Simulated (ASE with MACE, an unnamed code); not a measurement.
**N in place of O at several sites of Σ5 (210)[001] symmetric tilt boundary in c-ZrO2 (60 atoms)**

Aim: make N in place of O at several sites of Σ5 (210)[001] symmetric tilt boundary in c-ZrO2 (60 atoms), relax each, and compare their energies.

Main program and level: unnamed code; Kohn-Sham DFT, PBE, PAW (set soft_2), plane waves.

## Step 1: Set-up

The cell holds 60 atoms: 20 Zr and 40 O. Cell: a = 5.130 Å, b = 6.283 Å, c = 26.328 Å, α = 90.0°, β = 90.0°, γ = 114.1°. It derives from ZrO2 (c-ZrO2). Two grains of c-ZrO2, one the mirror image of the other in the boundary plane, two boundaries a cell; of 6 trial joints (lateral shifts, openings, close atoms taken out) the lowest after a short relaxation with the MACE-MP-0b2 potential was kept (shift [0.0, 0.5] of the surface cell, opening 1.32 Å, one of each pair under 1.54 Å removed), then its atoms and the cell's length along the normal were relaxed with that potential. Lattice constants are starting values near those of PBE. Regions: lower grain, 30 atoms (10 Zr and 20 O); upper grain, 30 atoms (10 Zr and 20 O).

What the set-up can't give: The cell is under 6 Å thick along two periodic directions, so every atom has periodic images of itself close by, which move with it and show among its neighbours and in g(r).

## Step 2: Single point at the start

A single point comes first, to see the forces before anything moves.

Input file input.yaml:

```yaml
crystal:
  lattice:
    - [5.13, 0.0, 0.0]
    - [-2.565, 5.73551, 0.0]
    - [0.0, 0.0, 26.32751]
  atoms:
    - { symbol: Zr, position: [0.37419, 0.70331, 0.01798] }
    - { symbol: O, position: [0.28157, 0.89971, 0.07695] }
    - { symbol: O, position: [0.9888, 0.45918, 0.03944] }
    - { symbol: Zr, position: [0.09492, 0.1742, 0.06172] }
    - { symbol: O, position: [0.35038, 0.35152, 0.99415] }
    - { symbol: O, position: [0.77013, 0.82956, 0.04929] }
    - { symbol: Zr, position: [0.85242, 0.59101, 0.105] }
    - { symbol: O, position: [0.69621, 0.75881, 0.15763] }
    - { symbol: O, position: [0.4344, 0.36158, 0.10282] }
    - { symbol: Zr, position: [0.50416, 0.98259, 0.15206] }
    - { symbol: O, position: [0.87863, 0.24259, 0.12308] }
    - { symbol: O, position: [0.13672, 0.65279, 0.16546] }
    - { symbol: Zr, position: [0.16972, 0.37808, 0.20241] }
    - { symbol: O, position: [0.03743, 0.49622, 0.26717] }
    - { symbol: O, position: [0.76306, 0.10112, 0.2206] }
    - { symbol: Zr, position: [0.89764, 0.81466, 0.2422] }
    - { symbol: O, position: [0.22812, 0.07337, 0.19236] }
    - { symbol: O, position: [0.55182, 0.48378, 0.24023] }
    - { symbol: Zr, position: [0.62985, 0.22711, 0.29383] }
    - { symbol: O, position: [0.40941, 0.36288, 0.33797] }
    - { symbol: O, position: [0.2545, 0.92919, 0.28699] }
    - { symbol: Zr, position: [0.30007, 0.64955, 0.33752] }
    - { symbol: O, position: [0.7238, 0.90106, 0.3087] }
    - { symbol: O, position: [0.87182, 0.30495, 0.36098] }
    - { symbol: Zr, position: [0.93989, 0.02603, 0.39472] }
    - { symbol: O, position: [0.79027, 0.14376, 0.45732] }
    - { symbol: O, position: [0.54944, 0.72238, 0.40278] }
    - { symbol: Zr, position: [0.67632, 0.44808, 0.42134] }
    - { symbol: O, position: [0.04289, 0.73857, 0.38208] }
    - { symbol: O, position: [0.30142, 0.19238, 0.43259] }
    - { symbol: Zr, position: [0.37419, 0.20331, 0.92802] }
    - { symbol: O, position: [0.28157, 0.39971, 0.86905] }
    - { symbol: O, position: [0.9888, 0.95918, 0.90656] }
    - { symbol: Zr, position: [0.09492, 0.6742, 0.88428] }
    - { symbol: O, position: [0.35038, 0.85152, 0.95185] }
    - { symbol: O, position: [0.77013, 0.32956, 0.89671] }
    - { symbol: Zr, position: [0.85242, 0.09101, 0.841] }
    - { symbol: O, position: [0.69621, 0.25881, 0.78836] }
    - { symbol: O, position: [0.4344, 0.86158, 0.84318] }
    - { symbol: Zr, position: [0.50416, 0.48259, 0.79394] }
    - { symbol: O, position: [0.87863, 0.74259, 0.82292] }
    - { symbol: O, position: [0.13672, 0.15279, 0.78054] }
    - { symbol: Zr, position: [0.16972, 0.87808, 0.74359] }
    - { symbol: O, position: [0.03743, 0.99622, 0.67882] }
    - { symbol: O, position: [0.76306, 0.60112, 0.72539] }
    - { symbol: Zr, position: [0.89764, 0.31466, 0.7038] }
    - { symbol: O, position: [0.22812, 0.57337, 0.75364] }
    - { symbol: O, position: [0.55182, 0.98378, 0.70577] }
    - { symbol: Zr, position: [0.62984, 0.72711, 0.65217] }
    - { symbol: O, position: [0.40941, 0.86287, 0.60802] }
    - { symbol: O, position: [0.2545, 0.42919, 0.65901] }
    - { symbol: Zr, position: [0.30007, 0.14955, 0.60847] }
    - { symbol: O, position: [0.7238, 0.40106, 0.6373] }
    - { symbol: O, position: [0.87181, 0.80495, 0.58502] }
    - { symbol: Zr, position: [0.93989, 0.52603, 0.55128] }
    - { symbol: O, position: [0.79027, 0.64376, 0.48867] }
    - { symbol: O, position: [0.54944, 0.22238, 0.54322] }
    - { symbol: Zr, position: [0.67632, 0.94808, 0.52466] }
    - { symbol: O, position: [0.04289, 0.23857, 0.56392] }
    - { symbol: O, position: [0.30142, 0.69238, 0.5134] }
kpoints:
  mp_grid: { grid: [2, 2, 1] }
hamiltonian:
  xc: pbe
scf:
  occupations: { method: fermi_dirac, width: 0.025 }
output:
  forces: true
```

Started as:

```console
$ dft run input.yaml --threads 6 --pin off --max-ram 102400MiB --backend cuda --events-out ev --progress --plain --runs-dir out
```

Numbers of over 12 decimals in the logs are rounded to 6 here.

The log of the run:

```text
Warning: the atoms were moved onto the symmetric positions of the space group found under crystal.symmetry.tolerance 1.0e-5 (fractional; no operation is sought that the atoms, as they stand in a round, miss by more than twice it, and no atom is moved by as much as it), and the run uses the moved positions. [...]
[...]
Pseudopotentials: kind: paw
Pseudopotential: Zr, paw, valence charge 12, recommended cutoff 420 eV (normal), Zr.paw
Pseudopotential: O, paw, valence charge 6, recommended cutoff 420 eV (normal), O.paw
[... 5 lines on functional and potentials left out ...]
device memory: the entry about to start is reckoned to put 10.1 GiB on a device that reports 78.6 GiB free
GPU FFT provider: cuFFT
GPU libraries: cuBLAS 13.8.2, cuFFT 12.4.0, cuSOLVER 12.3.4
Crystal: 60 atoms, lattice volume = 774.639 Å³
Basis set: ecut = 420 eV, 15173 PW (Γ), exchange–correlation on 72×90×360 points (8 copies of the dense FFT grid, shifted against one another)
Bands: 300, of which v1, the nominal top of the filled ones, is band 240 counted from 1 (239 counted from 0)
Symmetry: 2 space group operations
Space group: Pc (ITA 7), of the structure as read, at distance tolerance 9.2e-5 Å
k-points: 4
[... 5 lines on functional and potentials left out ...]
Initial density: superposition of atomic densities (neutral atoms: chi_scale 0, normalization atom), corrected by the library's trained network
Initial wavefunctions: pseudopotential atomic-orbital guess
GPU buffer pool allocated for 291600 grid points (all kernels)
GPU transforms: local potential and band sums: pruned to the plane-wave sphere, on 36×45×180
[...]
SCF iter   1: F=—  HF=-106468.967313 eV  |F-HF|=—  |Δ(HF+E_count)|=         —  Δρ=6.22e-3  dr2=7.37e0  ethr=1.77e-3  ⟨swp⟩=4.8  Hψ=4374  notcnv=0  defer=148
preconditioner: auto → Resta (q_TF=auto, 2.519 Å⁻¹)  ε∞=4.0  [insulator: Δε(μ)=2.164 eV  Ē_g=16.264 eV  σ=0.025 eV  W_gap=1.00  n_scr=210 (ndim 8)  ℏωp=28.0 eV  f_vac=0.056  D(μ)=0.00/eV (n_scr^D=0)  ε∞_Penn≈4.0]
SCF iter   2: F=—  HF=-106468.580486 eV  |F-HF|=—  |Δ(HF+E_count)|=   3.87e-1  Δρ=2.72e-2  dr2=5.45e1  ethr=1.53e-3  ⟨swp⟩=2.0  Hψ=1407  notcnv=0  defer=206  recentre
preconditioner: auto → LDOS  [metal: Δε(μ)=0.059 eV  Ē_g=10.423 eV  σ=0.025 eV  W_gap=0.48  n_scr=210 (ndim 8)  ℏωp=23.9 eV  f_vac=0.057  D(μ)=18.65/eV (n_scr^D=110)  β→1.0]
SCF iter   3: F=—  HF=-106468.691264 eV  |F-HF|=—  |Δ(HF+E_count)|=   1.11e-1  Δρ=6.06e-3  dr2=5.86e0  ethr=1.53e-3  ⟨swp⟩=1.5  Hψ=1383  notcnv=0  defer=151
SCF iter   4: F=—  HF=-106468.313386 eV  |F-HF|=—  |Δ(HF+E_count)|=   3.78e-1  Δρ=4.78e-3  dr2=3.79e0  ethr=1.22e-3  ⟨swp⟩=1.0  Hψ=1280  notcnv=0  defer=78
automatic band count: iteration 4 solves 278 bands in place of 300: the levels show a gap, and the empty bands left out lie too high to hold charge; the band table lists the bands solved (type scf.n_extra_bands for more)
SCF iter   5: F=—  HF=-106467.974880 eV  |F-HF|=—  |Δ(HF+E_count)|=   3.39e-1  Δρ=4.49e-3  dr2=2.07e0  ethr=7.90e-4  ⟨swp⟩=2.0  Hψ=1006  notcnv=0  defer=91
SCF iter   6: F=—  HF=-106468.260757 eV  |F-HF|=—  |Δ(HF+E_count)|=   2.86e-1  Δρ=2.11e-2  dr2=4.69e1  ethr=4.32e-4  ⟨swp⟩=1.2  Hψ=1284  notcnv=0  defer=120  recentre
SCF iter   7: F=—  HF=-106467.930051 eV  |F-HF|=—  |Δ(HF+E_count)|=   3.31e-1  Δρ=4.02e-3  dr2=1.72e0  ethr=4.32e-4  ⟨swp⟩=4.2  Hψ=2059  notcnv=0  defer=186
automatic band count: iteration 7 solves 300 bands in place of 278: the levels no longer show a gap clear of their residuals, so the SCF keeps every band
SCF iter   8: F=—  HF=-106467.900875 eV  |F-HF|=—  |Δ(HF+E_count)|=   2.92e-2  Δρ=3.59e-3  dr2=1.36e0  ethr=3.57e-4  ⟨swp⟩=1.0  Hψ=1380  notcnv=0  defer=186
SCF iter   9: F=—  HF=-106467.875283 eV  |F-HF|=—  |Δ(HF+E_count)|=   2.56e-2  Δρ=2.16e-3  dr2=1.78e-1  ethr=2.82e-4  ⟨swp⟩=1.0  Hψ=992  notcnv=0  defer=189
[...]
SCF iter  23: F=—  HF=-106467.873031 eV  |F-HF|=—  |Δ(HF+E_count)|=   3.11e-9  Δρ=4.48e-6  dr2=1.77e-7  ethr=4.90e-11  ⟨swp⟩=2.0  Hψ=1363  notcnv=0  defer=200
SCF iter  24: F=-106467.873031 eV  HF=-106467.873031 eV  |F-HF|=4.57e-8  |Δ(HF+E_count)|=   2.00e-8  Δρ=2.45e-6  dr2=6.15e-8  ethr=2.08e-11  ⟨swp⟩=2.0  Hψ=3292  notcnv=0
SCF 1 converged in 24 iterations: F = -106467.873031 eV  dr2 = 6.15e-8
[...]
SCF converged after 24 iterations
Free energy (F): -106467.873031 eV
Harris-Foulkes:  -106467.873031 eV  (|F-HF|=4.57e-8)
Internal energy: -106467.845097 eV  (E = F + TS)
E sigma→0 (E₀):  -106467.859064 eV
Entropy (-TS):   -0.027934 eV (-0.466 meV/atom)
Fermi energy:    11.172319 eV
--- Per-component energies (eV) ---
[...]
Σ components = -106467.873031   (vs F -106467.873031, Δ=0.00e0)
--- Forces (eV/Å), atoms counted from 1 ---
  atom   1  Zr    -0.03429522     0.27565004     0.14989109
  atom   2  O     -0.15920960    -0.11123020    -0.48874037
  atom   3  O      0.16842134     0.05144559    -0.30274316
  atom   4  Zr    -0.03732621     0.30771503     1.07879364
[...]
atom  60  O      0.10023058     0.08699791     0.27429529
  max |Σ_I F_I| component: 9.03e-5 eV/Å
```

Wall time 3.8 s (1 × NVIDIA H100 80GB HBM3 with 6 threads of AMD EPYC 7R13 (Zen 3), shared host); peak memory 1.1 GiB; 5.8 s of CPU time.

That memory is the host's; the program planned 10.1 GiB on the GPU.

The program notes that positions were snapped to a detected symmetry.

The r.m.s. force at the start is 0.41 eV/Å.

## Step 3: Relaxation

With the cell held, the atoms are moved downhill towards a nearby minimum.

Input file input.yaml:

```yaml
crystal:
  lattice:
    - [5.13, 0.0, 0.0]
    - [-2.565, 5.73551, 0.0]
    - [0.0, 0.0, 26.32751]
  atoms:
    [... the 60 atom lines of step 2 ...]
kpoints:
  mp_grid: { grid: [2, 2, 1] }
hamiltonian:
  xc: pbe
scf:
  occupations: { method: fermi_dirac, width: 0.025 }
output:
  forces: true
relax:
  f_tol: 0.05
  max_steps: 150
```

The log of the run:

```text
[...]
GPU FFT provider: cuFFT
GPU libraries: cuBLAS 13.8.2, cuFFT 12.4.0, cuSOLVER 12.3.4
Crystal: 60 atoms, lattice volume = 774.639 Å³
Basis set: ecut = 420 eV, 15173 PW (Γ), exchange–correlation on 72×90×360 points (8 copies of the dense FFT grid, shifted against one another)
Bands: 300, of which v1, the nominal top of the filled ones, is band 240 counted from 1 (239 counted from 0)
Symmetry: 2 space group operations
[...]
k-points: 4
[...]
GPU buffer pool allocated for 291600 grid points (all kernels)
[...]
SCF iter   1: F=—  HF=-106468.967313 eV  |F-HF|=—  |Δ(HF+E_count)|=         —  Δρ=6.22e-3  dr2=7.37e0  ethr=1.77e-3  ⟨swp⟩=4.8  Hψ=4374  notcnv=0  defer=148
[...]
SCF iter  17: F=-106467.873027 eV  HF=-106467.873032 eV  |F-HF|=4.58e-6  |Δ(HF+E_count)|=   9.76e-7  Δρ=2.29e-5  dr2=5.54e-6  ethr=1.30e-8  ⟨swp⟩=2.5  Hψ=2185  notcnv=0
SCF 1 converged in 17 iterations: F = -106467.873027 eV  dr2 = 5.54e-6
[...]
relax step   1: F+E_penalty+E_count = -106467.87302711 eV  Δ(F+E_penalty+E_count) = +0.000e0 eV  max|allowed force component| = 1.344e0 eV/Å  Δτ_max = 0.0000 Å  (17 SCF iters, dr2 threshold 6.25e-5 eV, accepted)
[... from here on, the SCF cycles and remarks between the steps are left out ...]
relax step   2: F+E_penalty+E_count = -106468.53387461 eV  Δ(F+E_penalty+E_count) = -6.608e-1 eV  max|allowed force component| = 7.507e-1 eV/Å  Δτ_max = 0.0750 Å  (9 SCF iters, dr2 threshold 1.00e-4 eV, accepted)
relax step   3: F+E_penalty+E_count = -106468.29763810 eV  Δ(F+E_penalty+E_count) = +2.362e-1 eV  max|allowed force component| = 1.458e0 eV/Å  Δτ_max = 0.0828 Å  (7 SCF iters, dr2 threshold 3.52e-5 eV, rejected (line search))
relax step   4: F+E_penalty+E_count = -106468.76667729 eV  Δ(F+E_penalty+E_count) = -2.328e-1 eV  max|allowed force component| = 1.116e-1 eV/Å  Δτ_max = 0.0412 Å  (10 SCF iters, accepted)
relax step   5: F+E_penalty+E_count = -106468.79762255 eV  Δ(F+E_penalty+E_count) = -3.095e-2 eV  max|allowed force component| = 1.654e-1 eV/Å  Δτ_max = 0.0308 Å  (8 SCF iters, accepted)
relax step   6: F+E_penalty+E_count = -106468.85589946 eV  Δ(F+E_penalty+E_count) = -5.828e-2 eV  max|allowed force component| = 4.202e-1 eV/Å  Δτ_max = 0.1500 Å  (10 SCF iters, accepted)
relax step   7: F+E_penalty+E_count = -106468.88576970 eV  Δ(F+E_penalty+E_count) = -2.987e-2 eV  max|allowed force component| = 1.576e-1 eV/Å  Δτ_max = 0.0347 Å  (5 SCF iters, dr2 threshold 1.00e-4 eV, accepted)
relax step   8: F+E_penalty+E_count = -106468.89878788 eV  Δ(F+E_penalty+E_count) = -1.302e-2 eV  max|allowed force component| = 2.152e-1 eV/Å  Δτ_max = 0.1180 Å  (7 SCF iters, dr2 threshold 3.50e-6 eV, accepted)
relax step   9: F+E_penalty+E_count = -106468.92161750 eV  Δ(F+E_penalty+E_count) = -2.283e-2 eV  max|allowed force component| = 8.303e-2 eV/Å  Δτ_max = 0.0526 Å  (6 SCF iters, dr2 threshold 6.52e-6 eV, accepted)
relax step  10: F+E_penalty+E_count = -106468.97908494 eV  Δ(F+E_penalty+E_count) = -5.747e-2 eV  max|allowed force component| = 1.983e-1 eV/Å  Δτ_max = 0.2000 Å  (10 SCF iters, accepted)
relax step  11: F+E_penalty+E_count = -106468.97797707 eV  Δ(F+E_penalty+E_count) = +1.108e-3 eV  max|allowed force component| = 4.059e-1 eV/Å  Δτ_max = 0.1999 Å  (8 SCF iters, dr2 threshold 5.85e-6 eV, rejected (line search))
relax step  12: F+E_penalty+E_count = -106469.04907805 eV  Δ(F+E_penalty+E_count) = -6.999e-2 eV  max|allowed force component| = 1.690e-1 eV/Å  Δτ_max = 0.0999 Å  (9 SCF iters, accepted)
relax step  13: F+E_penalty+E_count = -106469.12990461 eV  Δ(F+E_penalty+E_count) = -8.083e-2 eV  max|allowed force component| = 1.632e-1 eV/Å  Δτ_max = 0.0978 Å  (6 SCF iters, dr2 threshold 2.07e-5 eV, accepted)
relax step  14: F+E_penalty+E_count = -106469.26820887 eV  Δ(F+E_penalty+E_count) = -1.383e-1 eV  max|allowed force component| = 2.382e-1 eV/Å  Δτ_max = 0.1463 Å  (7 SCF iters, dr2 threshold 1.94e-5 eV, accepted)
relax step  15: F+E_penalty+E_count = -106469.50737657 eV  Δ(F+E_penalty+E_count) = -2.392e-1 eV  max|allowed force component| = 3.786e-1 eV/Å  Δτ_max = 0.1951 Å  (6 SCF iters, dr2 threshold 5.29e-5 eV, accepted)
relax step  16: F+E_penalty+E_count = -106469.80673459 eV  Δ(F+E_penalty+E_count) = -2.994e-1 eV  max|allowed force component| = 5.262e-1 eV/Å  Δτ_max = 0.1951 Å  (6 SCF iters, dr2 threshold 1.00e-4 eV, accepted)
relax step  17: F+E_penalty+E_count = -106470.15452990 eV  Δ(F+E_penalty+E_count) = -3.478e-1 eV  max|allowed force component| = 3.734e-1 eV/Å  Δτ_max = 0.1934 Å  (7 SCF iters, dr2 threshold 1.00e-4 eV, accepted)
relax step  18: F+E_penalty+E_count = -106470.76216108 eV  Δ(F+E_penalty+E_count) = -6.076e-1 eV  max|allowed force component| = 4.334e-1 eV/Å  Δτ_max = 0.2000 Å  (7 SCF iters, dr2 threshold 7.02e-5 eV, accepted)
relax step  19: F+E_penalty+E_count = -106471.24713387 eV  Δ(F+E_penalty+E_count) = -4.850e-1 eV  max|allowed force component| = 3.842e-1 eV/Å  Δτ_max = 0.1930 Å  (7 SCF iters, dr2 threshold 9.45e-5 eV, accepted)
relax step  20: F+E_penalty+E_count = -106471.52282437 eV  Δ(F+E_penalty+E_count) = -2.757e-1 eV  max|allowed force component| = 8.539e-1 eV/Å  Δτ_max = 0.1952 Å  (7 SCF iters, dr2 threshold 1.00e-4 eV, accepted)
relax step  21: F+E_penalty+E_count = -106471.91518276 eV  Δ(F+E_penalty+E_count) = -3.924e-1 eV  max|allowed force component| = 4.801e-1 eV/Å  Δτ_max = 0.2000 Å  (7 SCF iters, dr2 threshold 1.00e-4 eV, accepted)
relax step  22: F+E_penalty+E_count = -106471.89741014 eV  Δ(F+E_penalty+E_count) = +1.777e-2 eV  max|allowed force component| = 6.300e-1 eV/Å  Δτ_max = 0.0934 Å  (6 SCF iters, dr2 threshold 7.29e-5 eV, rejected (line search))
relax step  23: F+E_penalty+E_count = -106472.01053201 eV  Δ(F+E_penalty+E_count) = -9.535e-2 eV  max|allowed force component| = 2.966e-1 eV/Å  Δτ_max = 0.0467 Å  (9 SCF iters, accepted)
relax step  24: F+E_penalty+E_count = -106471.98818795 eV  Δ(F+E_penalty+E_count) = +2.234e-2 eV  max|allowed force component| = 3.956e-1 eV/Å  Δτ_max = 0.0868 Å  (7 SCF iters, dr2 threshold 2.78e-5 eV, rejected (line search))
relax step  25: F+E_penalty+E_count = -106472.04122918 eV  Δ(F+E_penalty+E_count) = -3.070e-2 eV  max|allowed force component| = 1.016e-1 eV/Å  Δτ_max = 0.0420 Å  (9 SCF iters, accepted)
relax step  26: F+E_penalty+E_count = -106472.04585332 eV  Δ(F+E_penalty+E_count) = -4.624e-3 eV  max|allowed force component| = 1.404e-1 eV/Å  Δτ_max = 0.0500 Å  (8 SCF iters, accepted)
relax step  27: F+E_penalty+E_count = -106472.05097374 eV  Δ(F+E_penalty+E_count) = -5.120e-3 eV  max|allowed force component| = 6.385e-2 eV/Å  Δτ_max = 0.0330 Å  (8 SCF iters, accepted)
relax step  28: F+E_penalty+E_count = -106472.05232320 eV  Δ(F+E_penalty+E_count) = -1.349e-3 eV  max|allowed force component| = 7.722e-2 eV/Å  Δτ_max = 0.0217 Å  (7 SCF iters, accepted)
relax step  29: F+E_penalty+E_count = -106472.04916028 eV  Δ(F+E_penalty+E_count) = +3.163e-3 eV  max|allowed force component| = 1.012e-1 eV/Å  Δτ_max = 0.0298 Å  (8 SCF iters, rejected (line search))
relax step  30: F+E_penalty+E_count = -106472.05389560 eV  Δ(F+E_penalty+E_count) = -1.572e-3 eV  max|allowed force component| = 1.462e-2 eV/Å  Δτ_max = 0.0103 Å  (8 SCF iters, accepted)
SCF converged after 8 iterations
Free energy (F): -106472.053896 eV
[...]
Internal energy: -106472.053896 eV  (E = F + TS)
E sigma→0 (E₀):  -106472.053896 eV
Fermi energy:    11.020537 eV
[...]
--- Forces (eV/Å), atoms counted from 1 ---
  atom   1  Zr    -0.00191758     0.00004700     0.00641279
  atom   2  O      0.00464788    -0.00404198    -0.00212515
  atom   3  O      0.00331031     0.00271128    -0.00359165
  atom   4  Zr     0.00136461    -0.00135428     0.00737336
  atom   5  O      0.00140649    -0.00086796    -0.00598660
  atom   6  O     -0.00343169    -0.00030089    -0.00016089
  atom   7  Zr    -0.00665551    -0.00015382     0.00657493
  atom   8  O     -0.00182245     0.00242026    -0.00192648
  atom   9  O      0.00497709     0.00173619    -0.00125324
  atom  10  Zr    -0.00800492    -0.00343082    -0.00167917
  atom  11  O     -0.00142434     0.00133360    -0.00269907
  atom  12  O     -0.00238940     0.00546530    -0.00345644
  atom  13  Zr     0.00045582     0.00042666     0.01098375
  atom  14  O     -0.00107718    -0.00163012    -0.00255949
[...]
atom  59  O      0.00089132    -0.00022191     0.00393877
  atom  60  O      0.00388366     0.00240262    -0.00304651
  max |Σ_I F_I| component: 3.44e-5 eV/Å
--- Relaxed structure (30 steps of the walk, 25 accepted, 0 SCFs on fresh bases) ---
  F+E_penalty+E_count = -106472.05389560 eV   max|allowed force component| = 1.462e-2 eV/Å
  atoms:
    - { symbol: Zr, position: [0.356463, 0.730629, 0.014257] }
    - { symbol: O, position: [0.241580, 0.900045, 0.077083] }
    - { symbol: O, position: [0.992198, 0.469684, 0.054756] }
    - { symbol: Zr, position: [0.051730, 0.164721, 0.069709] }
[...]
- { symbol: O, position: [0.317509, 0.673532, 0.542288] }
```

The job ended after 34 s (1 × NVIDIA H100 80GB HBM3 with 6 threads; peak memory 1.2 GiB).

That memory is the host's; the program planned 10.1 GiB on the GPU.

The relaxation converged after 30 steps, 4.18 eV below its start, with a largest force component of 0.015 eV/Å.

(Part 1 of 4 ends here.)

[Logs are printed without paths, hosts, clocks, repeated set-up lines and the standing remarks that a program may print on its own settings, such as how far it seeks lower states.]

[Hosts, paths, dates, database ids (printed as entryN), source tags and the programs' standing remarks are cut or masked in the printed files.]
